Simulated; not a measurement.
# Magnetic state of 1 ML Cr on Pd(111), fcc site, 2 substrate layers from several starts

Wanted: the moments of 1 ML Cr on Pd(111), fcc site, 2 substrate layers and the energy of each order that was tried.

Main program and level: unnamed code; PBEsol; plane-wave spin-polarised DFT, collinear, PAW, relaxation of atoms; PAW set soft_1.

In doubt: warnings of the run leave room for a lower electronic state (step 2), so energies may not be the lowest and differences between runs may mislead.

## (1) The structure

The cell holds 3 atoms: 2 Pd and 1 Cr. Its edges and angles: a = 2.753 Å, b = 2.753 Å, c = 18.376 Å, α = 90.0°, β = 90.0°, γ = 120.0°. pseudomorphic film on the measured substrate lattice, hard-sphere layer spacings, unrelaxed, 14 A of vacuum. Vacuum lies along c.

## (2) A first, coarse relaxation

The free atoms are relaxed at fixed cell.

input.yaml reads:

```yaml
crystal:
  lattice:
    - [2.752767, 0.0, 0.0]
    - [-1.376383, 2.383966, 0.0]
    - [0.0, 0.0, 18.376113]
  atoms:
    - { symbol: Pd, position: [0.0, 0.0, 0.380929] }
    - { symbol: Pd, position: [0.666667, 0.333333, 0.503242] }
    - { symbol: Cr, position: [0.333333, 0.666667, 0.619071], spin: 2.5 }
magnetization:
  spin_polarized: true
kpoints:
  mp_grid: { grid: [12, 12, 1] }
hamiltonian:
  xc: pbesol
  pseudopotentials: { kind: paw, paw: { folder: soft_1 }, xc_functional: pbe }
scf:
  occupations: { method: fermi_dirac, width: 0.15 }
  lower_state_search: "off"
relax:
  adjacent_minimum: "off"
  f_tol: 0.05
  max_steps: 40
```

Launch:

```console
> dft run input.yaml --threads 4 --pin off --max-ram 8192MiB --backend cpu --events-out ev --progress --plain --runs-dir out
```

Numbers of over 12 decimals in the logs are rounded to 6 here.

Output:

```text
Warning: the atoms were moved onto the symmetric positions of the space group found under crystal.symmetry.tolerance 1.0e-5 (fractional; no operation is sought that the atoms, as they stand in a round, miss by more than twice it, and no atom is moved by as much as it), and the run uses the moved positions. Before a round's move an operation carried an atom to 2.75e-6 Å from where it should land, the largest such dist [...]
band count auto-derived: 33 (N_el = 50.0; filled up to band 25; 32 by the electrons, moments and atoms)
Engine: dft, aarch64-unknown-linux-gnu
Pseudopotentials: kind: paw
Pseudopotential: Pd, paw, valence charge 18, recommended cutoff 420 eV (normal), soft_1/Pd.paw
Pseudopotential: Cr, paw, valence charge 14, recommended cutoff 420 eV (normal), soft_1/Cr.paw
Functional definition: PBEsol
  exchange = pbesol_x
  correlation = pbesol_c
Crystal: 3 atoms, lattice volume = 120.593 Å³
Basis set: ecut = 420 eV, 2359 PW (Γ), exchange–correlation on 40×40×250 points (8 copies of the dense FFT grid, shifted against one another)
Bands: 33, of which v1, the nominal top of the filled ones, is band 25 counted from 1 (24 counted from 0)
Symmetry: 6 space group operations
Space group: P3m1 (ITA 156), of the structure as read, at distance tolerance 4.9e-5 Å
Magnetic group: BNS 156.49 (UNI 1279), of the structure as read, at distance tolerance 4.9e-5 Å
k-points: 19 of 144 (time reversal used)
Non-local potential: Pd, projectors of the file, l = 0: 2, l = 1: 2, l = 2: 2, l = 3: 1
Non-local potential: Cr, projectors of the file, l = 0: 3, l = 1: 2, l = 2: 3, l = 3: 1
PAW form: soft (Blöchl's): semilocal exchange-correlation on the pseudo side does not see the compensation charge
PAW frozen core: Pd, regenerated for the run's functional, and the local potential with it (the file was generated under x = pbe(κ = 0.804, μ = 0.219515), c = pbe(β = 0.066725))
PAW frozen core: Cr, regenerated for the run's functional, and the local potential with it (the file was generated under x = pbe(κ = 0.804, μ = 0.219515), c = pbe(β = 0.066725))
PAW one-centre angular grid: Pd, 590 points (default); XC on 64 Gauss nodes
PAW one-centre angular grid: Cr, 590 points (default); XC on 64 Gauss nodes
Initial density: superposition of atomic densities (neutral atoms: chi_scale 0, normalization atom)
Starting moments: Σ|m| = 2.5 μB on 1 of 3 sites
Initial wavefunctions: pseudopotential atomic-orbital guess
Functional: x = pbesol(κ = 0.804, μ = 0.123457), c = pbesol(β = 0.046)
SCF iter   1: F=—  HF=-17166.028801 eV  |F-HF|=—  |Δ(HF+E_count)|=         —  Δρ=8.94e-2 (↑8.11e-2 ↓8.94e-2)  dr2=1.70e2  dr2_m=4.97e-1  M=1.805 μB ∫|m|=2.110 μB  β_m=0.30  ethr=3.10e-3  ⟨swp⟩=7.4  Hψ=5444  notcnv=0
preconditioner: auto → LDOS  [metal: Δε(μ)=0.021 eV  Ē_g=5.791 eV  σ=0.150 eV  W_gap=0.03  n_scr=12 (ndim 8)  ℏωp=17.2 eV  f_vac=0.573  D(μ)=5.49/eV (n_scr^D=58)]
spin=Collinear: LDOS preconditioning applied to the charge; magnetization (m = ρ↑ − ρ↓) channel mixes plain (no charge-response kernel on spin).
SCF iter   2: F=—  HF=-17161.375552 eV  |F-HF|=—  |Δ(HF+E_count)|=    4.65e0  Δρ=5.26e-2 (↑4.70e-2 ↓5.26e-2)  dr2=6.37e1  dr2_m=1.01e-1  M=1.859 μB ∫|m|=2.284 μB  β_m=0.30  ethr=3.10e-3  ⟨swp⟩=2.7  Hψ=2873  notcnv=0  defer=6
SCF iter   3: F=—  HF=-17160.307582 eV  |F-HF|=—  |Δ(HF+E_count)|=    1.07e0  Δρ=1.35e-2 (↑1.32e-2 ↓1.35e-2)  dr2=6.04e-1  dr2_m=2.79e-2  M=2.284 μB ∫|m|=2.549 μB  β_m=1.00  ethr=3.10e-3  ⟨swp⟩=2.4  Hψ=2283  notcnv=0  defer=6
SCF iter   4: F=—  HF=-17160.285454 eV  |F-HF|=—  |Δ(HF+E_count)|=   2.21e-2  Δρ=5.72e-3 (↑5.72e-3 ↓5.19e-3)  dr2=2.20e-1  dr2_m=2.79e-3  M=2.368 μB ∫|m|=2.664 μB  β_m=1.00  ethr=1.21e-3  ⟨swp⟩=2.1  Hψ=2213  notcnv=0  defer=8
[...]
SCF iter   9: F=—  HF=-17160.293239 eV  |F-HF|=—  |Δ(HF+E_count)|=   1.20e-3  Δρ=1.24e-3 (↑1.24e-3 ↓8.00e-4)  dr2=4.90e-4  dr2_m=1.11e-3  M=2.686 μB ∫|m|=2.951 μB  β_m=0.41  ethr=2.73e-6  ⟨swp⟩=2.0  Hψ=1767  notcnv=0  defer=8
SCF iter  10: F=—  HF=-17160.294133 eV  |F-HF|=—  |Δ(HF+E_count)|=   8.94e-4  Δρ=3.86e-4 (↑2.56e-4 ↓3.86e-4)  dr2=2.03e-4  dr2_m=9.67e-5  M=2.786 μB ∫|m|=3.050 μB  β_m=0.65  ethr=9.80e-7  ⟨swp⟩=2.7  Hψ=2323  notcnv=0  defer=8
SCF iter  11: F=—  HF=-17160.294245 eV  |F-HF|=—  |Δ(HF+E_count)|=   1.12e-4  Δρ=1.98e-4 (↑1.78e-4 ↓1.98e-4)  dr2=6.97e-5  dr2_m=3.16e-5  M=2.815 μB ∫|m|=3.077 μB  β_m=0.79  ethr=4.05e-7  ⟨swp⟩=2.1  Hψ=1896  notcnv=0  defer=8
SCF iter  12: F=—  HF=-17160.294305 eV  |F-HF|=—  |Δ(HF+E_count)|=   5.95e-5  Δρ=1.94e-4 (↑1.94e-4 ↓1.28e-4)  dr2=2.90e-5  dr2_m=2.53e-5  M=2.808 μB ∫|m|=3.069 μB  β_m=0.78  ethr=1.25e-7  ⟨swp⟩=4.9  Hψ=4205  notcnv=0
SCF iter  13: F=-17160.294308 eV  HF=-17160.294323 eV  |F-HF|=1.47e-5  |Δ(HF+E_count)|=   1.81e-5  Δρ=5.85e-5 (↑4.65e-5 ↓5.85e-5)  dr2=1.76e-5  dr2_m=7.44e-7  M=2.818 μB ∫|m|=3.079 μB  ethr=5.79e-8  ⟨swp⟩=4.0  Hψ=3844  notcnv=0
SCF 1 converged in 13 iterations: F = -17160.294308 eV  dr2 = 1.76e-5
[...]
relax step   1: F+E_penalty+E_count = -17160.29430791 eV  Δ(F+E_penalty+E_count) = +0.000e0 eV  max|allowed force component| = 6.460e-1 eV/Å  Δτ_max = 0.0000 Å  (13 SCF iters, dr2 threshold 6.25e-5 eV, accepted)
[...]
relax step   2: F+E_penalty+E_count = -17160.32865797 eV  Δ(F+E_penalty+E_count) = -3.435e-2 eV  max|allowed force component| = 1.767e-1 eV/Å  Δτ_max = 0.0506 Å  (10 SCF iters, dr2 threshold 2.61e-5 eV, accepted)
[...]
relax step   4: F+E_penalty+E_count = -17160.36115711 eV  Δ(F+E_penalty+E_count) = +1.292e-2 eV  max|allowed force component| = 7.575e-1 eV/Å  Δτ_max = 0.0659 Å  (13 SCF iters, dr2 threshold 1.19e-5 eV, rejected (line search))
[...]
relax step   5: F+E_penalty+E_count = -17160.38359023 eV  Δ(F+E_penalty+E_count) = -9.509e-3 eV  max|allowed force component| = 1.976e-2 eV/Å  Δτ_max = 0.0319 Å  (17 SCF iters, accepted)
NSCF: frozen V_eff on 19 k-points
[...]
SCF converged after 17 iterations
Magnetization: 0.0000 μB (25.0000 up, 25.0000 down)
Absolute magnetization: 0.0000 μB (∫|ρ↑−ρ↓|, with the PAW one-centre terms)
Spin contamination: 0.0000 ħ² per cell (⟨S²⟩ above its minimum at these occupations)
Per-site moments (μB) at R_I (Å): [(-8.053502527238022e-7, 1.135516), (6.042290300614639e-8, 1.036011), (2.346948996529738e-5, 1.036011)]
Free energy (F): -17160.383590 eV
Harris-Foulkes:  -17160.383590 eV  (|F-HF|=4.37e-11)
Internal energy: -17160.099666 eV  (E = F + TS)
E sigma→0 (E₀):  -17160.241628 eV
Entropy (-TS):   -0.283925 eV (-94.642 meV/atom)
Fermi energy:    3.390278 eV
--- Per-component energies (eV) ---
  E_band       = -1234.654890
  E_kinetic    = 1195.339399
  E_local      = -52959.078273  (includes V_loc(G=0)·N_el)
  E_nonlocal   = 790.051508
  E_hartree    = 25677.526111
  E_xc         = -387.482236
  E_vxc        = -492.563071  (∫ρ·V_xc dr)
  E_paw        = -8681.404739  (= ΣΔE_a)
  E_vpaw       = -1123.457384  (= ΣTr[D̂ρ^β])
  E_aug_tail   = 0.001324  (compensation charges beyond the density's cutoff)
  E_ewald      = 17204.182188
  E_core_change = 0.765050  (= ΣΔE_core)
  E_smearing   = -0.283925  (= −TS)
  E_closure    = 0.000000  (closes the sum)
  Σ components = -17160.383590   (vs F -17160.383590, Δ=0.00e0)
--- Forces (eV/Å), atoms counted from 1 ---
  atom   1  Pd    -0.00000000    -0.00000000    -0.01975958
  atom   2  Pd     0.00000000     0.00000000     0.00294660
  atom   3  Cr     0.00000000    -0.00000000     0.01681214
  max |Σ_I F_I| component: 8.43e-7 eV/Å
--- Band table (eV; the first three rows and the last of 38) ---
  k-point 0 ↑: bands = [... 21 lower, 1.3898, 2.4178, 2.8350, 2.8350, 3.1468, 3.4324, 3.4324, 4.5065, ... 4 higher]
  k-point 1 ↑: bands = [... 21 lower, 1.4537, 2.3411, 2.6040, 2.8171, 3.2144, 3.3497, 3.5206, 4.3438, ... 4 higher]
  k-point 2 ↑: bands = [... 21 lower, 1.7391, 2.0311, 2.5308, 2.7723, 3.0137, 3.3611, 3.7776, 4.4936, ... 4 higher]
  k-point 18 ↓: bands = [... 21 lower, 2.5108, 2.7253, 2.8042, 3.5772, 3.7129, 4.2540, 9.2541, 9.4610, ... 4 higher]
--- Relaxed structure (5 steps of the walk, 4 accepted, 0 SCFs on fresh bases) ---
  F+E_penalty+E_count = -17160.38359023 eV   max|allowed force component| = 1.976e-2 eV/Å
  atoms:
    - { symbol: Pd, position: [0, 0, 0.383266] }
    - { symbol: Pd, position: [0.666667, 0.333333, 0.507073] }
    - { symbol: Cr, position: [0.333333, 0.666667, 0.612902] }
```

Run time: 48 s. Hardware: 4 threads of Arm Neoverse V2, shared host; peak memory 0.65 GiB; 3.1 min of CPU time.

Relaxation path:

```csv
step,energy less that of the first step (eV),largest force component (eV/Å)
1,0.0000,0.6460
2,-0.0343,0.1767
3,-0.0798,0.3984
4,-0.0668,0.7575
5,-0.0893,0.0198
```

Relaxation step 4 was tried and not accepted.

The run keeps the 6 symmetry operations that it works with, so distortions that break them were not tested.

The atoms that moved most (Å):

```csv
atom,dx,dy,dz,length
Cr3,0.000,0.000,-0.113,0.113
Pd2,0.000,0.000,0.070,0.070
Pd1,0.000,0.000,0.043,0.043
```

Final coordinates:

```xyz
3
Lattice="2.7528 0.0000 0.0000 -1.3764 2.3840 0.0000 0.0000 0.0000 18.3761" Properties=species:S:1:pos:R:3
Pd    0.0000    0.0000    7.0429
Pd    1.3764    0.7947    9.3180
Cr    0.0000    1.5893   11.2628
```

The relaxation ends 30 meV an atom lower, with a largest force component of 0.020 eV/Å.

## (3) Relaxation

The relaxation goes on from the geometry reached so far.

input.yaml, the sections that differ from step 2:

```yaml
crystal:
  lattice:
    - [2.75276691, -2.9e-07, 0.0]
    - [-1.37638321, 2.38396622, 0.0]
    - [0.0, 0.0, 18.376113]
  atoms:
    - { symbol: Pd, position: [0.0, 0.0, 0.3832665] }
    - { symbol: Pd, position: [0.66666667, 0.33333333, 0.50707342] }
    - { symbol: Cr, position: [0.33333333, 0.66666667, 0.61290208], spin: 2.5 }
kpoints:
  mp_grid: { grid: [18, 18, 1] }
relax:
  adjacent_minimum: "off"
  f_tol: 0.01
  max_steps: 60
# magnetization, hamiltonian, scf: as in step 2
```

Output:

```text
[...]
Crystal: 3 atoms, lattice volume = 120.593 Å³
Basis set: ecut = 420 eV, 2359 PW (Γ), exchange–correlation on 40×40×250 points (8 copies of the dense FFT grid, shifted against one another)
Bands: 33, of which v1, the nominal top of the filled ones, is band 25 counted from 1 (24 counted from 0)
Symmetry: 6 space group operations
[...]
k-points: 37 of 324 (time reversal used)
[...]
Starting moments: Σ|m| = 2.5 μB on 1 of 3 sites
[...]
SCF iter   1: F=—  HF=-17165.900695 eV  |F-HF|=—  |Δ(HF+E_count)|=         —  Δρ=8.85e-2 (↑7.92e-2 ↓8.85e-2)  dr2=1.52e2  dr2_m=6.51e-1  M=1.685 μB ∫|m|=2.006 μB  β_m=0.30  ethr=3.10e-3  ⟨swp⟩=7.9  Hψ=10985  notcnv=0
[...]
SCF iter  30: F=—  HF=-17160.344953 eV  |F-HF|=—  |Δ(HF+E_count)|=   2.16e-3  Δρ=4.67e-3 (↑4.67e-3 ↓2.63e-3)  dr2=2.38e-2  dr2_m=1.29e-2  M=1.336 μB ∫|m|=1.579 μB  β_m=0.30  ethr=2.88e-8  ⟨swp⟩=3.0  Hψ=4655  notcnv=0  defer=14
[...]
spin-set hold was let go at iteration 30 (at or past its limit, not by a criterion on the site moments or on the charge that they waited for): the magnetisation degrees of freedom join the quasi-Newton model from the next iteration; the mixer history was flushed
SCF iter  31: F=—  HF=-17160.343962 eV  |F-HF|=—  |Δ(HF+E_count)|=   9.91e-4  Δρ=3.32e-3 (↑3.32e-3 ↓2.73e-3)  dr2=1.04e-2  dr2_m=9.48e-3  M=1.316 μB ∫|m|=1.555 μB  β_m=0.65  ethr=2.88e-8  ⟨swp⟩=4.2  Hψ=6520  notcnv=0  defer=14
[...]
SCF iter  48: F=-17160.384821 eV  HF=-17160.384821 eV  |F-HF|=5.86e-9  |Δ(HF+E_count)|=   2.24e-9  Δρ=1.58e-6 (↑9.62e-7 ↓1.58e-6)  dr2=7.16e-9  dr2_m=7.08e-10  M=-0.000 μB ∫|m|=0.000 μB  ethr=1.38e-10  ⟨swp⟩=1.0  Hψ=5978  notcnv=0
[...]
SCF 1 converged in 48 iterations: F = -17160.384821 eV  dr2 = 7.16e-9
[...]
relax step   1: F+E_penalty+E_count = -17160.38482141 eV  Δ(F+E_penalty+E_count) = +0.000e0 eV  max|allowed force component| = 2.655e-2 eV/Å  Δτ_max = 0.0000 Å  (48 SCF iters, dr2 threshold 2.50e-6 eV, accepted)
[...]
relax step   2: F+E_penalty+E_count = -17160.38485511 eV  Δ(F+E_penalty+E_count) = -3.370e-5 eV  max|allowed force component| = 2.079e-2 eV/Å  Δτ_max = 0.0061 Å  (13 SCF iters, accepted)
[...]
relax step   3: F+E_penalty+E_count = -17160.38489458 eV  Δ(F+E_penalty+E_count) = -3.947e-5 eV  max|allowed force component| = 1.573e-3 eV/Å  Δτ_max = 0.0025 Å  (11 SCF iters, accepted)
SCF converged after 11 iterations
Magnetization: -0.0001 μB (25.0000 up, 25.0000 down)
Absolute magnetization: 0.0001 μB (∫|ρ↑−ρ↓|, with the PAW one-centre terms)
[...]
Per-site moments (μB) at R_I (Å): [(5.067784412977217e-6, 1.135516), (9.77119942648729e-7, 1.036445), (-6.581111751148214e-5, 1.036445)]
Free energy (F): -17160.384895 eV
[...]
Internal energy: -17160.101873 eV  (E = F + TS)
E sigma→0 (E₀):  -17160.243384 eV
Entropy (-TS):   -0.283021 eV (-94.340 meV/atom)
Fermi energy:    3.387271 eV
[...]
--- Forces (eV/Å), atoms counted from 1 ---
  atom   1  Pd    -0.00000000    -0.00000000     0.00010063
  atom   2  Pd     0.00000000     0.00000000    -0.00157060
  atom   3  Cr     0.00000000    -0.00000000     0.00147634
  max |Σ_I F_I| component: 6.37e-6 eV/Å
--- Relaxed structure (3 steps of the walk, 3 accepted, 0 SCFs on fresh bases) ---
  F+E_penalty+E_count = -17160.38489458 eV   max|allowed force component| = 1.573e-3 eV/Å
  atoms:
    - { symbol: Pd, position: [0, 0, 0.383073] }
    - { symbol: Pd, position: [0.666667, 0.333333, 0.507133] }
    - { symbol: Cr, position: [0.333333, 0.666667, 0.613036] }
```

Elapsed: 44 s, on 4 threads; peak memory 0.53 GiB.

Hardly anything moved in the relaxation; the energy changed by under 0.2 meV an atom.

(Part 1 of 2 ends here.)

[Logs and program files are shortened in this print: banners, set-up blocks, solver, clock and traceback lines can be left out without a mark of their own.]

[Logs are printed without paths, hosts, clocks, repeated set-up lines and the standing remarks that a program may print on its own settings, such as how far it seeks lower states.]

[Hosts, paths, dates, database ids (printed as entryN), source tags and the programs' standing remarks are cut or masked in the printed files.]

[Where a cell is said to come from a database of computed structures, the database is the Materials Project.]
